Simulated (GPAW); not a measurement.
# wurtzite (AlN)₁₋ₓ(InN)ₓ at x = 0.75: the N K absorption edge, part 3 of 3

Aim: the N K edge in wurtzite (AlN)₁₋ₓ(InN)ₓ at x = 0.75, one member of a composition series.

GPAW 26.7.0; X-ray absorption from dipole matrix elements to empty bands, plane-wave PAW LDA.

So far. Step 5 (Spectrum with XCH, N atom 4): Main maxima below 24 eV (height): 5.5 eV (2.14), 7.9 eV (1.67) and 22.9 eV (1.07). A K edge sees empty p states on the absorber. Step 5 (Spectrum with XCH, N atom 4): The total-energy difference is 401.39 eV. One term is added: -7.76 eV, since the hole is spin-paired here and a spin-polarised one costs that much less in the free atom (computed apart). The photon energy is then 393.63 eV.

**7. Spectrum with XCH, Al atom 3**

The holes are 5.5 Å apart. The excited electron is kept in the cell, where it fills the lowest empty states and screens the hole. After the field has converged, empty bands are computed with the density fixed and the dipole matrix elements are summed.

The absorber has 1 N at 1.90 Å, 1 N at 1.92 Å and 2 N at 1.93 Å (tetrahedral).

File xas.py:

```python
import numpy as np
from ase import Atoms
from ase.parallel import parprint, paropen
from gpaw import GPAW, PW, FermiDirac, Mixer, MixerDif, setup_paths
from gpaw.test import gen
setup_paths.insert(0, '.')
gen('Al', name='fch1s', xcname='LDA', corehole=(1, 0, 1), write_xml=True)
from gpaw.mpi import world
world.barrier()

atoms = Atoms('InNAlNInNInNInNInNAlNInN',
    cell=[[6.8735, 0, 0],
     [0, 5.952626, 0],
     [0, 0, 5.52275]],
    scaled_positions=[[0.9911819, 0.0121848, 0.9994697],
     [0.9749285, 0.3481417, 0.1509815],
     [0.9933664, 0.3370591, 0.5005413],
     [0.9961487, 0.0336155, 0.6089845],
     [0.2419932, 0.4956537, 0.0015376],
     [0.2464296, 0.8394242, 0.1128615],
     [0.2417179, 0.8349289, 0.5011395],
     [0.2277493, 0.4840371, 0.6067343],
     [0.5073352, 0.9987194, 0.0011042],
     [0.5215434, 0.3495631, 0.106653],
     [0.5072423, 0.3382432, 0.5014578],
     [0.5025361, 0.9945408, 0.6128598],
     [0.7559064, 0.4966589, 0.000458],
     [0.7528413, 0.8000911, 0.1090771],
     [0.7578432, 0.8215481, 0.4994416],
     [0.7742788, 0.4855356, 0.6509771]],
    pbc=True)
atoms.calc = calc = GPAW(legacy_gpaw=True, mode=PW(500, force_complex_dtype=True), xc='LDA', setups={2: 'fch1s'},
    kpts={'size': (3, 3, 3), 'gamma': True}, occupations=FermiDirac(0.04),
    charge=-1, mixer=Mixer(0.1, 5, 50), maxiter=150,
    convergence={'density': 0.0001, 'eigenstates': 1e-6}, txt='scf.txt')
energy = atoms.get_potential_energy() + calc.get_reference_energy()
ef = calc.get_fermi_level()
out = dict(energy=energy, fermi=ef, forces=atoms.get_forces().tolist())
parprint(f'all-electron energy {energy:.4f} eV, Fermi level {ef:.4f} eV')
ev = np.array([[calc.get_eigenvalues(k, s) for k in range(len(calc.get_ibz_k_points()))] for s in range(calc.get_number_of_spins())])
out['homo'], out['lumo'], out['counts'] = ev[ev < ef].max(), ev[ev > ef].min(), sorted(set((ev < ef).sum((0, 2)).tolist()))
out['filled'] = (ev[:, 0] < ef).sum(1).tolist()

from ase.units import Ha
from gpaw.xas import dipole_matrix_elements
nb = int(calc.get_number_of_electrons() / 2) + 117
top, nb = nb, nb + 8 + nb // 12
nscf = calc.fixed_density(kpts={'size': (4, 4, 4), 'gamma': True}, nbands=nb,
    convergence={'bands': top, 'eigenstates': 5e-3}, maxiter=60, txt='nscf.txt')
cell = atoms.cell.array
ops = [cell.T @ U.T @ np.linalg.inv(cell.T) for U in nscf.wfs.kd.symmetry.op_scc]
filled = [62]  # bands filled in the ground state, by spin
E = np.arange(-6, 30, 0.1)
fwhm = np.interp(E, [4, 25], [0.9, 3.5])
Y, X, zero, highest = 0, 0, 1e9, 1e9
for spin in range(nscf.get_number_of_spins()):
    wfs = nscf.wfs
    mine = wfs.bd.get_slice()  # this rank's bands
    A = dipole_matrix_elements(wfs.setups[2])
    eps = np.zeros((wfs.kd.nibzkpts, nb))
    d = np.zeros((3, A.shape[1], wfs.kd.nibzkpts, nb), complex)
    for kpt in wfs.kpt_u:
        if kpt.s == spin and 2 in kpt.P_ani:
            eps[kpt.k, mine] = kpt.eps_n * Ha
            d[:, :, kpt.k, mine] = (kpt.weight * wfs.nspins / 2) ** 0.5 * np.inner(A, kpt.P_ani[2])
    world.sum(eps)
    world.sum(d)
    T = np.einsum('amkn,bmkn->abkn', d, d.conj()).real
    T = sum(np.einsum('ai,ijkn,bj->abkn', R, T, R) for R in ops) / len(ops)
    empty = np.ones_like(eps, bool) & (np.arange(nb) >= filled[spin])
    zero, highest = min(zero, eps[empty].min()), min(highest, eps[:, top - 1].min())
    lines = [(eps, T, empty)] if spin == 0 else lines + [(eps, T, empty)]
for eps, T, empty in lines:
    f = np.einsum('aakn->akn', T).reshape(3, -1)
    x = eps.ravel() - zero
    w = np.interp(x, E, fwhm) / 2.35482
    g = np.exp(-0.5 * ((E[:, None] - x) / w) ** 2) / (w * (2 * np.pi) ** 0.5)
    Y = Y + (f * empty.ravel()) @ g.T
    X = X + (f * ~empty.ravel()) @ g.T
out.update(E=E.round(2).tolist(), xas=Y.tolist(), xes=X.tolist(), zero=zero, valid=highest - zero, nk=len(eps), nb=nb)
for i in range(0, len(E), 10):
    parprint(f'{E[i]:7.2f}', *(f'{v:10.3e}' for v in Y[:, i]))
import json
with paropen('out.json', 'w') as f:
    json.dump(out, f)
```

Command:

```sh
OMP_NUM_THREADS=1 mpirun -n 4 gpaw python xas.py
```

Numbers of over 12 decimals in the logs are rounded to 6 here.

What it wrote:

```text
Input parameters:
  charge: -1
  convergence: {density: 0.0001,
                eigenstates: 1e-06}
  kpts: {gamma: True,
         size: (3, 3, 3)}
  maxiter: 150
  mixer: {backend: pulay,
          beta: 0.1,
          method: separate,
          nmaxold: 5,
          weight: 50}
  mode: {ecut: 500.0,
         force_complex_dtype: True,
         name: pw}
  occupations: {fixmagmom: False,
[...]
*p    :     0.562239
*d    :     0.000000
--------------------------------

Diagonalizing with gridspacing h=0.050

state   all-electron     PAW
-------------------------------
3s:      -0.683483    -0.683641
3p:      -0.437761    -0.437937
*d:                   -0.137096
*f:                   -0.021062
-------------------------------
all-electron energy -982468.4998 eV, Fermi level 8.9032 eV
[...]
28.00  3.973e-06  3.540e-06  3.493e-06
  29.00  3.844e-06  3.453e-06  3.343e-06
[key lines of the parts left out:]
Converged after 15 iterations.
Dipole moment: (14.771523, -2.991388, -6.551535) |e|*Ang
Free energy:   -111.965944
Fermi level: 8.90316
```

Wall time 4.1 min (4 MPI ranks of Arm Neoverse V1, shared host); peak memory 0.63 GiB.

The Al K spectrum, Al atom 3, excited-electron core hole (neutral cell) (energy from the bottom of the conduction band, which holds the excited electron; intensity scaled to a mean of 1 over the first 20 eV):

```
E (eV)  isotropic  ε ∥ x  ε ∥ y  ε ∥ z
  -2.0       0.00   0.00   0.00   0.00
  -1.5       0.00   0.00   0.00   0.00
  -1.0       0.00   0.00   0.00   0.00
  -0.5       0.00   0.00   0.00   0.00
   0.0       0.00   0.00   0.00   0.00
   0.5       0.00   0.00   0.00   0.00
   1.0       0.01   0.00   0.01   0.01
   1.5       0.02   0.02   0.02   0.02
   2.0       0.07   0.07   0.08   0.07
   2.5       0.26   0.24   0.29   0.25
   3.0       0.59   0.56   0.68   0.53
   3.5       0.76   0.71   0.86   0.71
   4.0       0.88   0.91   0.91   0.81
   4.5       0.95   1.16   0.98   0.71
   5.0       0.92   1.18   0.84   0.73
   5.5       1.00   1.02   0.83   1.15
   6.0       1.16   0.92   0.94   1.62
   6.5       1.39   1.10   1.10   1.98
   7.0       1.74   1.65   1.45   2.11
   7.5       2.07   2.30   2.00   1.91
   8.0       2.22   2.57   2.49   1.60
   8.5       2.07   2.31   2.54   1.38
   9.0       1.70   1.79   2.06   1.24
   9.5       1.32   1.34   1.45   1.17
  10.0       1.10   1.04   1.04   1.24
  10.5       1.03   0.89   0.82   1.37
  11.0       0.97   0.82   0.70   1.39
  11.5       0.86   0.74   0.62   1.24
  12.0       0.73   0.62   0.58   1.00
  12.5       0.64   0.53   0.57   0.81
  13.0       0.59   0.50   0.57   0.71
  13.5       0.59   0.53   0.57   0.66
  14.0       0.63   0.62   0.60   0.66
  14.5       0.73   0.76   0.70   0.71
  15.0       0.88   0.93   0.87   0.84
  15.5       1.07   1.11   1.08   1.03
  16.0       1.26   1.29   1.27   1.23
  16.5       1.41   1.45   1.41   1.36
  17.0       1.47   1.53   1.49   1.39
  17.5       1.45   1.51   1.51   1.32
  18.0       1.36   1.41   1.47   1.22
  18.5       1.26   1.27   1.39   1.12
  19.0       1.16   1.13   1.30   1.05
  19.5       1.07   1.03   1.19   1.00
  20.0       1.00   0.95   1.09   0.96
  20.5       0.94   0.90   1.01   0.92
  21.0       0.88   0.85   0.94   0.86
  21.5       0.83   0.80   0.87   0.81
  22.0       0.77   0.74   0.81   0.76
  22.5       0.72   0.68   0.75   0.72
  23.0       0.67   0.63   0.70   0.69
  23.5       0.63   0.60   0.65   0.66
  24.0       0.60   0.57   0.60   0.63
  24.5       0.57   0.56   0.56   0.60
  25.0       0.55   0.55   0.53   0.57
  25.5       0.53   0.54   0.50   0.54
  26.0       0.51   0.53   0.48   0.51
  26.5       0.49   0.52   0.47   0.49
  27.0       0.48   0.51   0.45   0.47
  27.5       0.46   0.49   0.44   0.44
  28.0       0.45   0.48   0.43   0.42
  28.5       0.44   0.47   0.42   0.41
```

Main maxima below 24 eV (height): 8.0 eV (2.22) and 17.1 eV (1.47). 

The total-energy difference is 1564.55 eV. One term is added: -13.88 eV, since the hole is spin-paired here and a spin-polarised one costs that much less in the free atom (computed apart). The photon energy is then 1550.67 eV. The tabulated edge of the element is 1559 eV. The functional leaves an error in such absolute values: in the free atom LDA prices this hole 7.2 eV below PBE (computed apart), and PBE is itself good to a few eV.

**8. Outcome**

```yaml
absorber_and_edge: N K, atom 4 of the ground-state input (counted from 1)
surroundings: 1 Al at 1.90 Å, 1 In at 2.15 Å and 2 In at 2.15 Å (distorted tetrahedral)
highest_intensity_below_16_ev: 5.5 eV above the zero, height 2.14
photon_energy_of_the_zero_with_the_added_terms: 393.6 eV (raw 401.4 eV; LDA puts this hole about 4 eV below PBE, itself good to a few eV)
```

The N K edge of atom 4, with 1 Al at 1.90 Å, 1 In at 2.15 Å and 2 In at 2.15 Å (distorted tetrahedral), has its highest intensity of the first 16 eV at 5.5 eV above the zero, near 399 eV in photon energy (LDA puts this hole about 4 eV below PBE, itself good to a few eV), 2.1 times the mean level of the first 20 eV (Gaussian full width 0.9 eV up to 4 eV, rising linearly to 3.5 eV at 25 eV). At the N K edge of atom 4 polarisation matters most near 5.2 eV, where the curves differ by 1.8 on this scale. The holes are only 5.5 Å apart, so the shape is probably not converged with cell size; no larger cell was run here. The mesh is coarse (0.28 Å⁻¹ between points), so small maxima may be mesh ripples.

[Banner, clock and machine lines of the logs are left out without a mark of their own.]

[Logs are printed without paths, hosts, clocks, repeated set-up lines and the standing remarks that a program may print on its own settings, such as how far it seeks lower states.]

[Hosts, paths, dates, database ids (printed as entryN), source tags and the programs' standing remarks are cut or masked in the printed files.]

[Lists of maxima count a maximum above −3 eV only where it reaches 4 % of the highest in the window and stands out from its surroundings by 2 % of it (1.5 % where it reaches 55 %); shoulders and weaker maxima are passed over, and of the rest the first, up to two pre-edge ones and the few strongest are named.]
